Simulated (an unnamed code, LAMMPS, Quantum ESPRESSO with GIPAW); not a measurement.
# From local structure to NMR parameters in Si4Al4Na7F7O14

The model is a fluorine-bearing aluminosilicate glass of 36 atoms, Si4Al4Na7F7O14, relaxed by DFT.

| atom | surroundings | further | mean bond (Å) | bridge angle (°) |
| --- | --- | --- | --- | --- |
| Al5 | Al[4] | FO3; next 2 Al, 1 Si | 1.752 | 142 |
| Al6 | Al[4] | FO3; next 2 Al, 2 Si | 1.756 | 146 |
| Al7 | Al[4] | FO3; next 1 Al, 2 Si | 1.760 | 134 |
| Al8 | Al[4] | FO3; next 3 Al, 1 Si | 1.766 | 138 |

Estimate the calculated NMR parameters of the sites listed (PBE; shieldings by GIPAW, field gradients by a separate PAW run).

σ_iso holds no macroscopic shape term. C_Q is for 27Al.

| atom | σ_iso (ppm) | span (ppm) | C_Q (MHz) | η_Q |
| --- | --- | --- | --- | --- |
| Al5 | 491.3 | 71.2 | -10.38 | 0.68 |
| Al6 | 498.5 | 87.7 | 14.04 | 0.36 |
| Al7 | 493.1 | 61.9 | -7.42 | 0.84 |
| Al8 | 489.7 | 112.6 | 17.34 | 0.32 |

A cell this small, quenched at 50 K/ps, samples local units but gives no reliable shares of them. Strain and the lack of motion tend to raise the couplings of tetrahedral and modifier sites above measured ones. In tests on four oxide crystals this set-up gave field gradients 4 to 9 % above those of a second PAW code at oxygen, and 6 % below at Al in corundum. The response used a single k-point, (¼, ¼, ¼). In tests on three oxide cells of about 25 atoms that left errors of 1 to 3.5 ppm on Si and Al, under 1 ppm on B, Li and H and 5 to 12 ppm on O (r.m.s., against a shifted 2×2×2 mesh); other nuclei were not tested. Spans missed by up to 10 ppm on Si and Al and by tens of ppm on O, so none are given for anions. The reference line of 27Al has a scatter of 4.0 ppm.

Wall times in the study that this comes from, which may hold more runs than are used here (PBE, Na7Al4Si4O14F7, 36 atoms), on shared hosts:

| program | run | k-mesh | cutoff | hardware | wall time |
| --- | --- | --- | --- | --- | --- |
| unnamed code | SCF and fields at the nuclei | 2×2×2 | 420 eV | 4 threads of Intel Xeon 6975P-C (Granite Rapids) | 10 s |

Each time is that of one step. Some steps read the files of earlier runs, which need not all be listed here.

[Hosts, paths, dates, database ids (printed as entryN), source tags and the programs' standing remarks are cut or masked in the printed files.]

[Where a shifted k mesh is named, it is that of the shielding runs; field gradients and relaxations by the unnamed code can have run on the unshifted mesh.]

[This study's Quantum ESPRESSO runs used a patched development version (8.0dev).]
